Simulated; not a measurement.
## AlN (honeycomb bilayer): band edges against the vacuum level

How far do hybrids and GW move each band edge of AlN (honeycomb bilayer) on an absolute scale?

Main program and level: unnamed code; density functionals and G0W0, plane waves, PAW, Coulomb interaction cut off across the vacuum.

### 1. The starting structure

The cell holds 4 atoms: 2 Al and 2 N. Its edges and angles: a = 3.119 Å, b = 3.119 Å, c = 30.700 Å, α = 90.0°, β = 90.0°, γ = 120.0°. Regions: layer 1 (AlN-hc), 2 atoms (1 Al and 1 N); layer 2 (AlN-hc), 2 atoms (1 Al and 1 N). Vacuum lies along c.

The structure was relaxed with PBE-D3(BJ). The runs that relaxed it are not among those shown. The Coulomb interaction is cut off across the vacuum.

### 2. PBE, 9×9×1 mesh

Levels along a band path, at the cheap level, show where the edges lie and whether the meshes to come will hold them.

This step: DFT, PBE, plane waves, PAW; PAW set soft_1.

File input.yaml:

```yaml
crystal:
  lattice:
    - [3.1188356373, 0.0, 0.0]
    - [-1.5594178186, 2.7009908921, 0.0]
    - [0.0, 0.0, 30.7]
  atoms:
    - { symbol: Al, position: [0.3333333333, 0.6666666667, 0.4390414855] }
    - { symbol: "N", position: [0.6666666667, 0.3333333333, 0.4386825391] }
    - { symbol: Al, position: [0.0, 0.0, 0.5609585145] }
    - { symbol: "N", position: [0.6666666667, 0.3333333333, 0.5613174609] }
  periodic: [true, true, false]
kpoints:
  mp_grid: { grid: [9, 9, 1] }
  band_path:
    path:
      - [0, 0, 0]
      - [0.5, 0, 0]
      - [0.3333333333333, 0.3333333333333, 0]
      - [0, 0, 0]
    npoints: 10
hamiltonian:
  xc: pbe
  pseudopotentials: { kind: paw, paw: { folder: soft_1 } }
scf:
  occupations: { method: fermi_dirac, width: 0.02 }
  n_extra_bands: 5
output:
  eigenvalues: true
  write_density: true
  write_potential: true
  elf: true
  volumetric_format: npy
```

The run is started by

```bash
dft run input.yaml --threads 4 --pin off --max-ram 17510MiB --backend cpu --events-out ev --progress --plain --runs-dir out
```

Numbers of over 12 decimals in the logs are rounded to 6 here.

The log of the run:

```text
scf.n_extra_bands = 5 over 8 filled bands (N_el = 16.0): the run solves 13 bands
Engine: dft, aarch64-unknown-linux-gnu
Pseudopotentials: kind: paw
Pseudopotential: Al, paw, valence charge 3, recommended cutoff 420 eV (normal), soft_1/Al.paw
Pseudopotential: N, paw, valence charge 5, recommended cutoff 420 eV (normal), soft_1/N.paw
Functional definition: PBE
  parameter kappa = 0.804
  parameter beta = 0.066725
  exchange = pbe_x(kappa = kappa, mu = beta*pi^2/3)
  correlation = pbe_c(beta = beta)
Crystal: 4 atoms, lattice volume = 258.615 Å³
Basis set: ecut = 420 eV, 5011 PW (Γ)
Bands: 13, of which v1, the nominal top of the filled ones, is band 8 counted from 1 (7 counted from 0)
Symmetry: 12 space group operations
Space group: P-3m1 (ITA 164), of the structure as read, at distance tolerance 6.4e-5 Å
k-points: 12 of 81
Non-local potential: Al, projectors of the file, l = 0: 2, l = 1: 2, l = 2: 1
Non-local potential: N, projectors of the file, l = 0: 2, l = 1: 2, l = 2: 1
PAW form: soft (Blöchl's): semilocal exchange-correlation on the pseudo side does not see the compensation charge
PAW one-centre angular grid: Al, 110 points (default); XC on 64 Gauss nodes
PAW one-centre angular grid: N, 110 points (default); XC on 64 Gauss nodes
Initial density: superposition of atomic densities (neutral atoms: chi_scale 0, normalization atom)
Initial wavefunctions: pseudopotential atomic-orbital guess
Functional: x = pbe(κ = 0.804, μ = 0.219515), c = pbe(β = 0.066725)
SCF iter   1: F=—  HF=-1853.943594 eV  |F-HF|=—  |Δ(HF+E_count)|=         —  Δρ=8.38e-2  dr2=2.49e1  ethr=3.10e-3  ⟨swp⟩=12.2  Hψ=1683  notcnv=0
preconditioner: auto → none  [insulator: Δε(μ)=5.208 eV  Ē_g=14.079 eV  σ=0.020 eV  W_gap=1.00  n_scr=16 (ndim 8)  ℏωp=9.2 eV  f_vac=0.698  D(μ)=0.00/eV (n_scr^D=0)  ε∞_Penn≈1.4]
SCF iter   2: F=—  HF=-1848.300520 eV  |F-HF|=—  |Δ(HF+E_count)|=    5.64e0  Δρ=5.77e-2  dr2=6.62e0  ethr=3.10e-3  ⟨swp⟩=5.7  Hψ=659  notcnv=0  defer=12
SCF iter   3: F=—  HF=-1846.529909 eV  |F-HF|=—  |Δ(HF+E_count)|=    1.77e0  Δρ=1.29e-2  dr2=3.04e-1  ethr=3.10e-3  ⟨swp⟩=3.7  Hψ=479  notcnv=0  defer=12
SCF iter   4: F=—  HF=-1846.481456 eV  |F-HF|=—  |Δ(HF+E_count)|=   4.85e-2  Δρ=3.48e-3  dr2=7.69e-2  ethr=1.90e-3  ⟨swp⟩=4.9  Hψ=417  notcnv=0  defer=12
SCF iter   5: F=—  HF=-1846.462537 eV  |F-HF|=—  |Δ(HF+E_count)|=   1.89e-2  Δρ=1.73e-3  dr2=1.11e-2  ethr=4.81e-4  ⟨swp⟩=4.4  Hψ=315  notcnv=0  defer=13
SCF iter   6: F=—  HF=-1846.459786 eV  |F-HF|=—  |Δ(HF+E_count)|=   2.75e-3  Δρ=5.52e-4  dr2=1.12e-3  ethr=6.95e-5  ⟨swp⟩=4.0  Hψ=312  notcnv=0  defer=13
SCF iter   7: F=—  HF=-1846.459440 eV  |F-HF|=—  |Δ(HF+E_count)|=   3.47e-4  Δρ=5.63e-5  dr2=3.60e-5  ethr=7.02e-6  ⟨swp⟩=3.7  Hψ=307  notcnv=0  defer=13
SCF iter   8: F=—  HF=-1846.459433 eV  |F-HF|=—  |Δ(HF+E_count)|=   6.53e-6  Δρ=1.20e-5  dr2=2.79e-7  ethr=2.25e-7  ⟨swp⟩=3.3  Hψ=314  notcnv=0  defer=12
SCF iter   9: F=-1846.459433 eV  HF=-1846.459433 eV  |F-HF|=2.08e-10  |Δ(HF+E_count)|=   2.11e-7  Δρ=2.84e-6  dr2=2.73e-8  ethr=6.25e-10  ⟨swp⟩=15.0  Hψ=1210  notcnv=0
SCF 1 converged in 9 iterations: F = -1846.459433 eV  dr2 = 2.73e-8
[...]
NSCF: frozen V_eff on 31 k-points
WARN: The output density's exchange-correlation potential varies sharply where the density is thin. Do not read a vacuum level from v_tot or v_xc, or from such a field of the output density. On a cell that repeats whose density bears no net charge and no dipole along the vacuum's axis use v_es (v_loc + v_h of the components); under efield.dipole_correction with no amplitude use v_es + v_field, which holds any externa [...]
SCF converged after 9 iterations
Free energy (F): -1846.459433 eV
Harris-Foulkes:  -1846.459433 eV  (|F-HF|=2.08e-10)
Internal energy: -1846.459433 eV  (E = F + TS)
E sigma→0 (E₀):  -1846.459433 eV
Fermi energy:    -4.009222 eV
--- Per-component energies (eV) ---
  E_band       = -161.840403
  E_kinetic    = 306.647451
  E_local      = -15592.413339  (includes V_loc(G=0)·N_el)
  E_nonlocal   = 90.395528
  E_hartree    = 7645.604514
  E_xc         = -194.833583
  E_vxc        = -209.351494  (∫ρ·V_xc dr)
  E_paw        = -1195.873589  (= ΣΔE_a)
  E_vpaw       = -48.319121  (= ΣTr[D̂ρ^β])
  E_aug_tail   = 0.001727  (compensation charges beyond the density's cutoff)
  E_ewald      = 7094.011858
  E_smearing   = -0.000000  (= −TS)
  E_closure    = 0.000000  (closes the sum)
  Σ components = -1846.459433   (vs F -1846.459433, Δ=0.00e0)
--- Band table (eV; the first three rows and the last of 12) ---
  k-point 0: bands = [... 4 lower, -6.1091, -6.1091, -6.0849, -6.0849, -2.8683, -1.4475 (-1.4476°), -0.2149 (-0.2328°), 0.1937, ... 1 higher]
  k-point 1: bands = [... 4 lower, -6.7730, -6.6716, -6.2073, -6.1800, -2.3882, -1.0991 (-1.0991°), -0.0088 (-0.0217°), 0.5036, ... 1 higher]
  k-point 2: bands = [... 4 lower, -7.4443, -6.5524, -6.4411, -6.4071, -1.4571, -0.3767 (-0.3767°), 0.3503 (0.3490°), 1.2996, ... 1 higher]
  k-point 11: bands = [... 4 lower, -8.9865, -8.9865, -5.6090, -5.1641, 0.3330, 0.3330, 2.2961, 2.2961, ... 1 higher]
  ° read free of the cell's end (the report's vacuum.weakly_bound_levels)
```

The job ended after 2.1 s (4 threads of Arm Neoverse V1, shared host; peak memory 0.48 GiB; 7.5 s of CPU time).

Reading the cycles: dr2 is the Hartree energy of the density residual (eV), the measure of convergence; HF is the Harris–Foulkes estimate of the energy, which meets the free energy F at convergence.

Numbers from this step:

```yaml
filled_bands: 8
gap: 2.296 eV
valence_top_at: K
conduction_bottom_at: Γ
least_direct_gap: 3.217 eV
cell_height: 30.7 Å
thickness_between_outer_atoms: 3.765 Å
ionisation_potential_top_face: 5.164 eV
electron_affinity_top_face: 2.868 eV
```

The gap is indirect, with the least direct gap 0.92 eV higher.

Table of planar mean of the electrostatic potential energy by height above the sheet's middle:

height above the sheet's middle (Å), planar mean of the electrostatic potential energy (eV) and a bar from the least value:
```
     -6.0        0.0 ##############################
     -5.5        0.0 ##############################
     -5.0        0.0 ##############################
     -4.5        0.0 ##############################
     -4.0       -0.1 ##############################
     -3.5       -0.5 #############################
     -3.0       -2.0 ##########################
     -2.5       -8.1 #############
     -2.0      -14.0 
     -1.5      -11.9 ####
     -1.0       -4.3 #####################
     -0.5       -1.2 ###########################
      0.0       -0.6 #############################
      0.5       -1.2 ###########################
      1.0       -4.3 #####################
      1.5      -11.9 ####
      2.0      -14.0 
      2.5       -8.1 #############
      3.0       -2.0 ##########################
      3.5       -0.5 #############################
      4.0       -0.1 ##############################
      4.5        0.0 ##############################
      5.0        0.0 ##############################
      5.5        0.0 ##############################
      6.0        0.0 ##############################
```

### 3. HSE06, 6×6×1 mesh

The screened hybrid is the usual rung above semilocal functionals: a quarter of exact exchange, cut off beyond a few ångström.

This step: DFT, HSE06, plane waves, PAW; PAW set soft_1.

File input.yaml:

```yaml
crystal:
  lattice:
    - [3.1188356373, 0.0, 0.0]
    - [-1.5594178186, 2.7009908921, 0.0]
    - [0.0, 0.0, 30.7]
  atoms:
    - { symbol: Al, position: [0.3333333333, 0.6666666667, 0.4390414855] }
    - { symbol: "N", position: [0.6666666667, 0.3333333333, 0.4386825391] }
    - { symbol: Al, position: [0.0, 0.0, 0.5609585145] }
    - { symbol: "N", position: [0.6666666667, 0.3333333333, 0.5613174609] }
  periodic: [true, true, false]
kpoints:
  mp_grid: { grid: [6, 6, 1] }
  band_path:
    path: [[0.0, 0.0, 0.0], [0.5, 0.0, 0.0], [0.3333333333, 0.3333333333, 0.0]]
    npoints: 1
hamiltonian:
  xc: hse06
  pseudopotentials: { kind: paw, paw: { folder: soft_1 } }
scf:
  occupations: { method: fixed }
  n_extra_bands: 5
output:
  eigenvalues: true
```

The log of the run:

```text
[...]
davidson cushion auto → on  (no smearing: the cushion is to keep the highest requested band from converging to the state above it; pin scf.eigensolver.cushion to override)
Crystal: 4 atoms, lattice volume = 258.615 Å³
Basis set: ecut = 420 eV, 5011 PW (Γ)
Bands: 13, of which v1, the nominal top of the filled ones, is band 8 counted from 1 (7 counted from 0)
[... 1 set-up line left out ...]
[...]
k-points: 7 of 36
[...]
SCF iter   1: F=—  HF=-1853.919391 eV  |F-HF|=—  |Δ(HF+E_count)|=         —  Δρ=8.45e-2  dr2=2.53e1  ethr=1.00e-1  ⟨swp⟩=6.0  Hψ=364  notcnv=0
[...]
SCF iter   7: F=-1846.444641 eV  HF=-1846.444680 eV  |F-HF|=3.93e-5  |Δ(HF+E_count)|=   6.04e-4  Δρ=5.23e-5  dr2=4.47e-5  ethr=1.06e-5  ⟨swp⟩=3.9  Hψ=266  notcnv=0  defer=6
SCF 1 stopped early in 7 iterations: F = -1846.444641 eV  dr2 = 4.47e-5
[...]
NSCF: frozen V_eff on 3 k-points
hybrid SCF converged: 2 outer / 8 inner (+7 warm-up), last move |dexx| = 1.54e-7 eV, tail = 7.74e-8 eV
Stability not checked: this state was not tested for a lower state beside it, because the functional holds exact exchange (a hybrid, or Hartree-Fock), whose exchange loop this test does not read (fock_operator; see scf.lower_state_search)
Free energy (F): -1847.172199 eV
Frozen-core exchange: fock
[...]
Internal energy: -1847.172199 eV  (E = F + TS)
E sigma→0 (E₀):  -1847.172199 eV
Fermi energy:    -5.880020 eV
[...]
--- Band table (eV; the first three rows and the last of 7) ---
  k-point 0: bands = [... 4 lower, -6.9495, -6.9495, -6.9235, -6.9235, -2.4820, -1.0795, -0.0488, 0.3352, ... 1 higher]
  k-point 1: bands = [... 4 lower, -8.2366, -7.6235, -7.1752, -7.1425, -1.5567, -0.4196, 0.4437, 0.9751, ... 1 higher]
  k-point 2: bands = [... 4 lower, -7.5834, -7.5395, -7.5393, -6.7360, -0.0744, 0.6304, 0.8020, 2.4228, ... 1 higher]
  k-point 6: bands = [... 4 lower, -10.0603, -10.0603, -6.3720, -5.8800, 0.8770, 0.8770, 2.9421, 2.9421, ... 1 higher]
  the weakly bound empty levels are not read free of the cell's end (exact_exchange)
```

Wall time 31 s (4 threads); peak memory 2.5 GiB.

This step gave:

```yaml
gap: 3.398 eV
valence_top_at: K
conduction_bottom_at: Γ
least_direct_gap: 4.442 eV
cell_height: 30.7 Å
thickness_between_outer_atoms: 3.765 Å
ionisation_potential_top_face: 5.880 eV
electron_affinity_top_face: 2.482 eV
exact_exchange_fraction: 0.25
```

The gap stands +1.10 eV against PBE.

### 4. G0W0@PBE, 162 bands, 6×6×1 mesh

G0W0 replaces the xc potential by the self-energy, built once from these orbitals. Only a window of levels is corrected, while the sums run over the empty bands that the input names. This step takes PAW set soft_1 files.

This step: G0W0 on PBE, plane waves, PAW; PAW set soft_1.

Edit input.yaml of step 3 so:

```diff
@@ -13,7 +13,4 @@
   mp_grid: { grid: [6, 6, 1] }
-  band_path:
-    path: [[0.0, 0.0, 0.0], [0.5, 0.0, 0.0], [0.3333333333, 0.3333333333, 0.0]]
-    npoints: 1
 hamiltonian:
-  xc: hse06
+  xc: pbe
   pseudopotentials: { kind: paw, paw: { folder: soft_1 } }
@@ -21,4 +18,7 @@
   occupations: { method: fixed }
-  n_extra_bands: 5
-output:
-  eigenvalues: true
+gw:
+  n_empty_bands: 154
+  ecut_chi: 41
+  qp_bands: [v2, c2]
+  qp_kpoints: band_edges
+  screening: { model: contour_deformation }
```

The log of the run:

```text
[...]
Crystal: 4 atoms, lattice volume = 258.615 Å³
Basis set: ecut = 420 eV, 5011 PW (Γ)
Bands: 12, of which v1, the nominal top of the filled ones, is band 8 counted from 1 (7 counted from 0)
[... 1 set-up line left out ...]
[...]
k-points: 7 of 36
[...]
1    10     -0.7591    -4.2591    -2.1692    -7.3541  0.8410     0.1811     0.1667  root
[...]
6     7     -5.6073   -19.2784     3.1024   -15.2868  0.7599    -6.5131    -6.4964  root
     6     8     -5.1624   -19.8367     3.0443   -16.0270  0.7643    -5.9387    -5.9278  root
     6     9      0.3340    -4.0192    -3.4264    -8.4335  0.8068     1.3404     1.3219  root
     6    10      0.3340    -4.0192    -3.4264    -8.4335  0.8068     1.3404     1.3219  root
[key lines of the parts left out:]
SCF converged after 10 iterations
Free energy (F): -1846.457887 eV
Fermi energy:    -5.162404 eV
```

Elapsed: 12 s, on 4 threads; peak memory 0.78 GiB.

This step gave:

```
bands summed                                 : 162
plane waves in the screening matrix          : 171
G0W0 gap on the mesh                         : 3.874 eV
k of the valence top                         : 0.3333, 0.3333, 0
k of the conduction bottom                   : 0, 0, 0
starting gap on the mesh                     : 2.295 eV
least direct G0W0 gap on the computed points : 4.753 eV
```

The gap on the mesh goes from 2.30 eV to 3.87 eV, a correction of +1.58 eV. Between the two edge states, bare exchange in place of the xc potential would open the gap by 7.25 eV, and correlation takes back 5.67 eV.

### 5. G0W0@PBE, 389 bands, 6×6×1 mesh

Bands and screening cutoff are moved together, since each hides the error of the other.

Edit input.yaml of step 4 so:

```diff
@@ -18,5 +18,6 @@
   occupations: { method: fixed }
+  convergence: { dr2_threshold: 1.0e-10 }
 gw:
-  n_empty_bands: 154
-  ecut_chi: 41
+  n_empty_bands: 381
+  ecut_chi: 75.0
   qp_bands: [v2, c2]
```

The log of the run:

```text
[...]
Crystal: 4 atoms, lattice volume = 258.615 Å³
Basis set: ecut = 420 eV, 5011 PW (Γ)
Bands: 12, of which v1, the nominal top of the filled ones, is band 8 counted from 1 (7 counted from 0)
[... 1 set-up line left out ...]
[...]
k-points: 7 of 36
[...]
1    10     -0.7590    -4.2591    -2.2373    -7.3540  0.8392     0.1103     0.0985  root
[...]
6     7     -5.6072   -19.2783     2.8754   -15.2868  0.7527    -6.7505    -6.7234  root
     6     8     -5.1623   -19.8367     2.7899   -16.0270  0.7565    -6.2020    -6.1821  root
     6     9      0.3341    -4.0192    -3.5453    -8.4335  0.8055     1.2168     1.2030  root
     6    10      0.3341    -4.0192    -3.5453    -8.4335  0.8055     1.2168     1.2030  root
[key lines of the parts left out:]
SCF converged after 11 iterations
Free energy (F): -1846.457887 eV
Fermi energy:    -5.162273 eV
```

Elapsed: 54 s, on 4 threads; peak memory 1.8 GiB.

This step gave:

| Property | Result |
| --- | --- |
| bands summed | 389 |
| plane waves in the screening matrix | 379 |
| G0W0 gap on the mesh | 4.118 eV |
| k of the valence top | 0.3333, 0.3333, 0 |
| k of the conduction bottom | 0, 0, 0 |
| starting gap on the mesh | 2.295 eV |
| least direct G0W0 gap on the computed points | 5.023 eV |

Against the run with 6×6×1 mesh, 154 empty bands, screening to 41 eV, PAW set soft_1 files, the gap moves by +0.24 eV.

### 6. Edges on one scale

Energies in eV below the vacuum level of the top face. Times are wall times on 4 threads of Arm Neoverse V1, shared host, good to a factor of about two.

```
              level   mesh  ionisation potential  electron affinity  difference   time
                PBE  9×9×1                  5.16               2.87        2.30  2.1 s
              HSE06  6×6×1                  5.88               2.48        3.40   31 s
G0W0@PBE, 162 bands  6×6×1                  5.93               2.05        3.87   12 s
G0W0@PBE, 389 bands  6×6×1                  6.18               2.06        4.12   54 s
```

### 7. Outcome

```yaml
pbe: IP 5.16 eV, EA 2.87 eV
hse06: IP 5.88 eV, EA 2.48 eV
g0w0_pbe_389_bands_short_of_the_band_limit: IP 6.18 eV, EA 2.06 eV
estimated_g0w0_limit: IP 6.36 eV, EA 2.07 eV
known_limits: not at the basis limit; coarse mesh for a sheet
```

In words: From 162 to 389 bands the ionisation potential grows by +0.25 eV while the gap changes by +0.24 eV. A line in one over the bands estimates limits of 6.36 eV and 2.07 eV. Against PBE, G0W0 at that limit moves the valence edge by −1.20 eV and the conduction edge by +0.80 eV. Absolute G0W0 levels, the valence edge above all, usually converge more slowly with bands than the gap, and all values hold for this one mesh. The mesh in the plane is coarse for a sheet; gap and any exciton binding can still move on denser ones.

[Paths, hosts, dates, memory and timing lines, banners, echoed tables and standing remarks are left out of the program output.]

[Logs are printed without paths, hosts, clocks, repeated set-up lines and the standing remarks that a program may print on its own settings, such as how far it seeks lower states.]

[Runs of the session that timed out or met a known fault of the program may be left out.]

[Cells called generated may have been cut or substituted from an entry of the Crystallography Open Database or the Materials Project.]

[Hosts, paths, dates, database ids (printed as entryN), source tags and the programs' standing remarks are cut or masked in the printed files.]
